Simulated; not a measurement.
**1T-CdBr2 monolayer in a perpendicular field**

What dipole does a perpendicular field induce in the 1T-CdBr2 monolayer, and does the gap follow? A positive field points along +c.

Method: plane-wave DFT, PBE-D3(BJ), built-in PAW.

This is a report of a sequence of runs, with most program output left out.

## (1) Set-up

The cell holds 3 atoms: 2 Br and 1 Cd. Cell: a = 4.070 Å, b = 4.070 Å, c = 35.369 Å, α = 90.0°, β = 90.0°, γ = 120.0°. Vacuum lies along c.

## (2) Relaxing the slab

The starting cell is a guess, so the in-plane lattice and the atoms are relaxed first, with the slab cut off from its images along the normal.

The input, input.yaml:

```yaml
crystal:
  lattice:
    - [4.07, 0.0, 0.0]
    - [-2.035, 3.5247233934, 0.0]
    - [0.0, 0.0, 35.3689727222]
  atoms:
    - { symbol: Br, position: [0.6666666667, 0.3333333333, 0.4693379175] }
    - { symbol: Cd, position: [0.0, 0.0, 0.5] }
    - { symbol: Br, position: [0.3333333333, 0.6666666667, 0.5306620825] }
  periodic: [true, true, false]
kpoints:
  mp_grid: { grid: [12, 12, 1] }
hamiltonian:
  xc: pbe
  dispersion: d3bj
scf:
  occupations: { method: fermi_dirac, width: 0.05 }
  convergence: { dr2_threshold: 1.0e-09 }
relax:
  f_tol: 0.004
  max_steps: 90
  cell: {}
output:
  write_potential: true
  write_density: true
  volumetric_format: npy
```

Started as:

```
dft run input.yaml --threads 2 --pin off --max-ram 3072MiB --backend cpu --events-out ev --progress --plain --runs-dir out
```

It took 26 s on 2 threads of Intel Xeon 6975P-C (Granite Rapids), shared host; peak memory 0.78 GiB; 51 s of CPU time.

Step by step:

| step | energy less that of the first step (eV) | largest force component (eV/Å) | volume (Å³) |
| --- | --- | --- | --- |
| 1 | 0.0000 | 3.2402 | 507.39 |
| 2 | -0.9961 | 1.5551 | 514.32 |
| 3 | -1.3547 | 0.4018 | 507.49 |
| 4 | -1.3930 | 0.0189 | 497.36 |
| 5 | -1.3950 | 0.0227 | 492.97 |
| 6 | -1.3958 | 0.0122 | 489.47 |
| 7 | -1.3959 | 0.0001 | 488.80 |
| 8* | -1.3953 | 0.0002 | 488.80 |

Relaxation steps marked * repeat the geometry before them on a plane-wave basis chosen anew for their cell, so energy and pressure can jump there.

Forces are held to the 12 operations that the run works with; a distortion that breaks them can't arise in this run.

| cell as run | before | after | change |
| --- | --- | --- | --- |
| a (Å) | 4.070 | 3.995 | -1.8 % |
| b (Å) | 4.070 | 3.995 | -1.8 % |

The atoms that moved most (Å, along periodic axes as changes of fractional coordinates times the final cell, across vacuum about the mean position):

| atom | dx | dy | dz | length |
| --- | --- | --- | --- | --- |
| Br1 | 0.000 | 0.000 | -0.502 | 0.502 |
| Br3 | 0.000 | 0.000 | 0.502 | 0.502 |

The relaxed structure:

```cif
data_structure
_symmetry_space_group_name_H-M 'P 1'
_symmetry_Int_Tables_number 1
_cell_length_a 3.9948
_cell_length_b 3.9948
_cell_length_c 35.3690
_cell_angle_alpha 90.000
_cell_angle_beta 90.000
_cell_angle_gamma 120.000
_cell_volume 488.80
loop_
_atom_site_label
_atom_site_type_symbol
_atom_site_fract_x
_atom_site_fract_y
_atom_site_fract_z
_atom_site_occupancy
Br1 Br 0.66667 0.33333 0.45514 1
Cd2 Cd 0.00000 0.00000 0.50000 1
Br3 Br 0.33333 0.66667 0.54486 1
```

Numbers from this step:

```yaml
gap_on_the_k_mesh: 3.295 eV
```

The lattice constant a goes from 4.070 to 3.995 Å.

## (3) Atoms held, field 0

A sawtooth potential applies the field, turning back in the middle of the vacuum. With the dipole correction the typed value is the field outside the slab. The induced dipole is small, so the SCF threshold is tight.

The cell differs from the one that the last finished run ended in (c 35.369 → 21.173 Å).

The input, input.yaml:

```yaml
crystal:
  lattice:
    - [3.9947561381, 0.0, 0.0]
    - [-1.9973780691, 3.4595602976, 0.0]
    - [0.0, 0.0, 21.1729556614]
  atoms:
    - { symbol: Br, position: [0.6666666667, 0.3333333333, 0.4250705543] }
    - { symbol: Cd, position: [0.0, 0.0, 0.5] }
    - { symbol: Br, position: [0.3333333333, 0.6666666667, 0.5749294457] }
kpoints:
  mp_grid: { grid: [12, 12, 1] }
  band_path:
    path: [[0, 0, 0], [0.5, 0, 0], [0.33333333, 0.33333333, 0], [0, 0, 0]]
    npoints: 16
hamiltonian:
  xc: pbe
  dispersion: d3bj
scf:
  occupations: { method: fermi_dirac, width: 0.02585 }
  convergence: { dr2_threshold: 1.0e-10 }
efield:
  axis: 3
  dipole_correction: true
  ramp_position: 0.97
  ramp_width: 0.06
  amplitude: 0
output:
  dos: { projected: true, e_range: [-6, 5] }
  write_potential: true
  write_density: true
  volumetric_format: npy
  elf: true
```

It took 5.4 s on 2 threads; peak memory 0.56 GiB; 10 s of CPU time.

Numbers from this step:

| Item | Value |
| --- | --- |
| dipole along the normal | -1.01e-6 e·Å |
| gap along the path | 3.295 eV |
| smallest direct gap along the path | 3.295 eV |
| ionisation energy, upper face | 7.206 eV |
| electron affinity, upper face | 3.910 eV |
| gap, the smaller of path and mesh | 3.295 eV |

Running mean over a fixed 2.8 Å (it still follows the layers) of the planar mean; the ramp of the sawtooth is left out. The electron's electrostatic potential energy less the Fermi level by z:

z (Å), electron's electrostatic potential energy less the Fermi level (eV) and a bar from the least value:
```
     2.94       5.53 ##############################
     3.38       5.53 ##############################
     3.82       5.53 ##############################
     4.12       5.53 ##############################
     4.56       5.53 ##############################
     5.00       5.53 ##############################
     5.44       5.52 ##############################
     5.88       5.51 ##############################
     6.18       5.48 ##############################
     6.62       5.33 #############################
     7.06       4.70 ############################
     7.50       3.02 ######################
     7.94       0.96 ################
     8.38      -0.58 ############
     8.68      -1.42 #########
     9.12      -2.85 #####
     9.56      -4.16 #
    10.00      -4.51 
    10.44      -4.14 #
    10.73      -4.14 #
    11.17      -4.51 
    11.62      -4.16 #
    12.06      -2.85 #####
    12.50      -1.42 #########
    12.79      -0.58 ############
    13.23       0.96 ################
    13.67       3.02 ######################
    14.12       4.70 ############################
    14.56       5.33 #############################
    15.00       5.48 ##############################
    15.29       5.51 ##############################
    15.73       5.52 ##############################
    16.17       5.53 ##############################
    16.61       5.53 ##############################
    17.06       5.53 ##############################
    17.35       5.53 ##############################
    17.79       5.53 ##############################
    18.23       5.53 ##############################
```

The density of states has structure finer than the step of the table below, so its rows give means over 0.2 eV, whole bins alone (the curve runs from -6 to 3.59 eV). Peaks (eV: height): -4.98: 17.3, -4.70: 6.67, -3.05: 8.55, -2.11: 21.2, -2.00: 13.6, -1.92: 8.30, 2.63: 7.88.

Table of density of states by energy, zero at the Fermi level of the run, which the smearing sets inside the gap; means over each step:

energy (eV), density of states (states/eV a cell) and a bar:
```
     -5.4        0.0 
     -5.2        0.0 
     -5.0        6.6 ########################
     -4.8        3.8 ##############
     -4.6        0.3 #
     -4.4        0.2 #
     -4.2        1.8 #######
     -4.0        2.6 #########
     -3.8        1.7 ######
     -3.6        1.9 #######
     -3.4        2.4 #########
     -3.2        3.6 #############
     -3.0        6.0 ######################
     -2.8        3.2 ############
     -2.6        2.5 #########
     -2.4        3.0 ###########
     -2.2        7.5 ###########################
     -2.0        8.3 ##############################
     -1.8        5.5 ####################
     -1.6        0.2 #
     -1.4        0.0 
     -1.2        0.0 
     -1.0        0.0 
     -0.8        0.0 
     -0.6        0.0 
     -0.4        0.0 
     -0.2        0.0 
      0.0        0.0 
      0.2        0.0 
      0.4        0.0 
      0.6        0.0 
      0.8        0.0 
      1.0        0.0 
      1.2        0.0 
      1.4        0.0 
      1.6        0.0 
      1.8        0.3 #
      2.0        0.3 #
      2.2        1.8 ######
      2.4        3.1 ###########
      2.6        4.2 ###############
      2.8        0.0 
      3.0        0.0
```

Projected DOS per atom over height of the atomic layer and energy from the Fermi level. Layers: Br Cd Br from below.

Ten even steps from '_' (0.00 states/eV) to '@' (2.84 states/eV), each cell a mean:
```
______
______
::**::
__::__
______
______
______
______
______
______
______
______
@@__@@
%%__%%
++__++
##__##
--__--
--__--
______
++==++
______
______
```
Columns: height of the atomic layer (Å) from 9 to 12.2; rows upwards: energy from the Fermi level (eV) from -5.96 to 3.58.

The electronic bands at the labelled points (eV, zero at the Fermi level of the run, which the smearing sets inside the gap):

| point | band 14 | band 15 | band 16 | band 17 | band 18 | band 19 | band 20 | band 21 |
| --- | --- | --- | --- | --- | --- | --- | --- | --- |
| Γ | -2.07 | -2.07 | -1.68 | -1.68 | 1.62 | 3.71 | 5.23 | 5.25 |
| halfway | -2.72 | -2.54 | -2.18 | -1.74 | 2.51 | 4.52 | 5.73 | 5.85 |
| M | -3.05 | -2.96 | -1.99 | -1.82 | 2.09 | 4.44 | 6.40 | 6.42 |
| halfway | -3.38 | -3.12 | -2.11 | -1.99 | 2.45 | 5.10 | 6.19 | 6.74 |
| K | -3.79 | -3.50 | -2.12 | -2.12 | 2.69 | 5.75 | 5.75 | 7.44 |
| halfway | -3.19 | -2.50 | -2.11 | -1.97 | 2.66 | 5.13 | 5.39 | 6.13 |
| Γ | -2.07 | -2.07 | -1.68 | -1.68 | 1.62 | 3.71 | 5.23 | 5.25 |

Valence density in the ca plane at fractional y = 0.000, with atoms of Cd within 0.2 Å of it. It is the smooth field of the valence electrons, not physical close to the nuclei.

Ten steps, logarithmic in the rise over the least value, from '0' (0 e/Å³) to '9' (23 e/Å³), each cell a mean:
```
00000000000000000000014798520000000000000000
00000000000000000000012465310000000000000000
00000000000000000000111121111000000000000000
00000000000000000001111000111110000000000000
00000000000000000011111000111110000000000000
00000000000000000011111000111110000000000000
00000000000000000001111111111100000000000000
00000000000000000000011233210000000000000000
00000000000000000000013687410000000000000000
00000000000000000000014899620000000000000000
```
Columns run along c (16.0 Å, from fractional 0.08 to 0.84 of the cell), rows up along a (4.0 Å). Atoms in or near the plane, at fractional coordinates: Cd at (0.50, 0.00).

ELF in the ca plane at fractional y = 0.000, with atoms of Cd within 0.2 Å of it. It is the smooth field of the valence electrons, not physical close to the nuclei.

Values, 6 rows by 16 columns, each cell a mean:
```
0.00 0.00 0.00 0.00 0.00 0.00 0.03 0.10 0.45 0.43 0.10 0.03 0.00 0.00 0.00 0.00
0.00 0.00 0.00 0.00 0.00 0.04 0.29 0.40 0.18 0.18 0.41 0.28 0.04 0.00 0.00 0.00
0.00 0.00 0.00 0.00 0.01 0.14 0.59 0.73 0.27 0.29 0.74 0.58 0.13 0.01 0.00 0.00
0.00 0.00 0.00 0.00 0.00 0.11 0.54 0.68 0.23 0.24 0.69 0.53 0.11 0.00 0.00 0.00
0.00 0.00 0.00 0.00 0.00 0.02 0.18 0.26 0.23 0.22 0.26 0.17 0.02 0.00 0.00 0.00
0.00 0.00 0.00 0.00 0.00 0.00 0.01 0.09 0.53 0.52 0.09 0.01 0.00 0.00 0.00 0.00
```
Columns run along c (16.0 Å, from fractional 0.08 to 0.84 of the cell), rows up along a (4.0 Å). Atoms in or near the plane, at fractional coordinates: Cd at (0.50, 0.00).

Electrostatic potential energy in the ca plane at fractional y = 0.000, with atoms of Cd within 0.2 Å of it. With pseudopotentials it is smooth inside the atoms' cores, unlike the true potential.

Ten even steps from '0' (-22 eV) to '9' (3 eV), each cell a mean:
```
99999999999999999999861000048999999999999999
99999999999999999999874100268999999999999999
99999999999999999999887655788999999999999999
99999999999999999998888888888889999999999999
99999999999999999988788899887789999999999999
99999999999999999998788888887789999999999999
99999999999999999998888777888899999999999999
99999999999999999999886312578999999999999999
99999999999999999999872000158999999999999999
99999999999999999999861000047999999999999999
```
Columns run along c (16.0 Å, from fractional 0.08 to 0.84 of the cell; values clipped at the 3rd and 97th percentile), rows up along a (4.0 Å). Atoms in or near the plane, at fractional coordinates: Cd at (0.50, 0.00).

The gap is 3.30 eV, with the valence edge 7.21 eV and the conduction edge 3.91 eV under the upper vacuum level.

## (4) Single point, field 0.1 V/Å

Edit input.yaml of step 3 so:

```diff
@@ -25,5 +25,4 @@
   ramp_width: 0.06
-  amplitude: 0
+  amplitude: 0.1
 output:
-  dos: { projected: true, e_range: [-6, 5] }
   write_potential: true
@@ -31,2 +30 @@
   volumetric_format: npy
-  elf: true
```

Wall time 5.5 s (2 threads); peak memory 0.52 GiB.

The dipole is 0.0355 e·Å, and the gap 3.293 eV.

## (5) Single point, field -0.1 V/Å

Edit input.yaml of step 4 so:

```diff
@@ -25,3 +25,3 @@
   ramp_width: 0.06
-  amplitude: 0.1
+  amplitude: -0.1
 output:
```

Elapsed: 5.4 s, on 2 threads; peak memory 0.52 GiB.

The dipole is -0.0355 e·Å, and the gap 3.293 eV.

## (6) Response, atoms held

This step: plane-wave DFT, PBE-D3(BJ), built-in PAW; response to a field along the normal, atoms held.

The dipoles give the slope, and the difference of two potentials shows where the field is screened.

Numbers from this step:

* equivalent conductor thickness p/(ε₀AE): 4.648 Å
* distance between the outer atoms: 3.173 Å

Dipole of the cell against applied field:

| applied field (V/Å) | dipole of the cell (e·Å) |
| --- | --- |
| -0.1000 | -0.0355 |
| 0.0000 | -1.0e-6 |
| 0.1000 | 0.0355 |

Local field over the applied field, running mean. From the potentials at -0.1 and 0.1 V/Å; running mean over 2.5 Å. Local field over applied field against z:

z (Å), local field over applied field and a bar from the least value:
```
     4.12      1.000 ##############################
     4.41      1.000 ##############################
     4.85      0.998 ##############################
     5.15      0.997 ##############################
     5.59      0.991 ##############################
     5.88      0.982 #############################
     6.18      0.967 #############################
     6.62      0.918 ###########################
     6.91      0.862 #########################
     7.20      0.786 ######################
     7.65      0.648 #################
     7.94      0.549 ##############
     8.38      0.402 #########
     8.68      0.315 #####
     8.97      0.246 ###
     9.41      0.186 #
     9.70      0.171 
    10.00      0.165 
    10.44      0.161 
    10.73      0.161 
    11.17      0.165 
    11.47      0.171 
    11.76      0.186 #
    12.20      0.246 ###
    12.50      0.315 #####
    12.79      0.402 #########
    13.23      0.549 ##############
    13.53      0.648 #################
    13.97      0.786 ######################
    14.26      0.862 #########################
    14.56      0.918 ###########################
    15.00      0.967 #############################
    15.29      0.982 #############################
    15.59      0.991 ##############################
    16.03      0.997 ##############################
    16.32      0.998 ##############################
    16.76      1.000 ##############################
    17.06      1.000 ##############################
```

Electrons, planar mean, per unit field. The induced electron density by z:

| z (Å) | induced electron density (e/Å³ per V/Å) |
| --- | --- |
| 4.5 | 2.3e-6 |
| 5.0 | 8.2e-6 |
| 5.5 | 3.0e-5 |
| 6.0 | 9.9e-5 |
| 6.5 | 3.1e-4 |
| 7.0 | 8.8e-4 |
| 7.5 | 0.00215 |
| 8.0 | 0.00347 |
| 8.5 | 0.00214 |
| 9.0 | 7.9e-4 |
| 9.5 | -1.4e-4 |
| 10.0 | -0.00104 |
| 10.5 | -2.2e-4 |
| 11.0 | 8.7e-4 |
| 11.5 | 6.6e-4 |
| 12.0 | -5.5e-4 |
| 12.5 | -0.00146 |
| 13.0 | -0.00336 |
| 13.5 | -0.00272 |
| 14.0 | -0.00123 |
| 14.5 | -4.5e-4 |
| 15.0 | -1.5e-4 |
| 15.5 | -4.5e-5 |
| 16.0 | -1.3e-5 |
| 16.5 | -3.6e-6 |
| 17.0 | -9.6e-7 |

The smaller of the gaps on the path and on the k-mesh, counted as 0 under 0.03 eV; in a wide-gap layer a fall can come from a state in the tilted vacuum. The gap stays at 3.29 eV for applied field from -0.1 to 0.1 V/Å.

By hand: between -0.1 and 0.1 V/Å the dipole changes by 0.07100 e·Å, a slope of 0.3550 e·Å²/V. A perfect conductor of thickness t has p = ε₀AEt, so t = 180.95 × 0.3550 / 13.820 = 4.65 Å (e/ε₀ = 180.95 V·Å, A in Å²).

The induced dipole is that of a conductor 4.65 Å thick.

## (7) Results

```yaml
gap_without_field: 3.30 eV
ionisation_energy_upper_face: 7.21 eV
electron_affinity_upper_face: 3.91 eV
equivalent_conductor_thickness_atoms_held: 4.65 Å
```

What this shows: The induced dipole equals that of a perfect conductor 4.65 Å thick, while the outer atoms lie 3.17 Å apart; an out-of-plane ε follows only once a thickness t is chosen, by 1 − 1/ε = 4.65 Å / t. The gap stays within 0.01 eV of 3.30 eV over the fields run, up to 0.1 V/Å in size. Semilocal functionals give gaps that are too small, and excitons are not included. Spin-orbit coupling is left out, which matters for the bands of elements this heavy.

[Logs are printed without paths, hosts, clocks, repeated set-up lines and the standing remarks that a program may print on its own settings, such as how far it seeks lower states.]

[Hosts, paths, dates, database ids (printed as entryN), source tags and the programs' standing remarks are cut or masked in the printed files.]

[Maps of the electrostatic potential energy from the program leave out the sawtooth potential of an applied field or a dipole correction, so their vacuum need not be flat; planar profiles and work functions include it.]

[The density of states shown here was stored with 400 of the rows of the run's finer table, so its peaks can read low, often by over a quarter, or be missed, and its means over a window can be off by a tenth or more.]
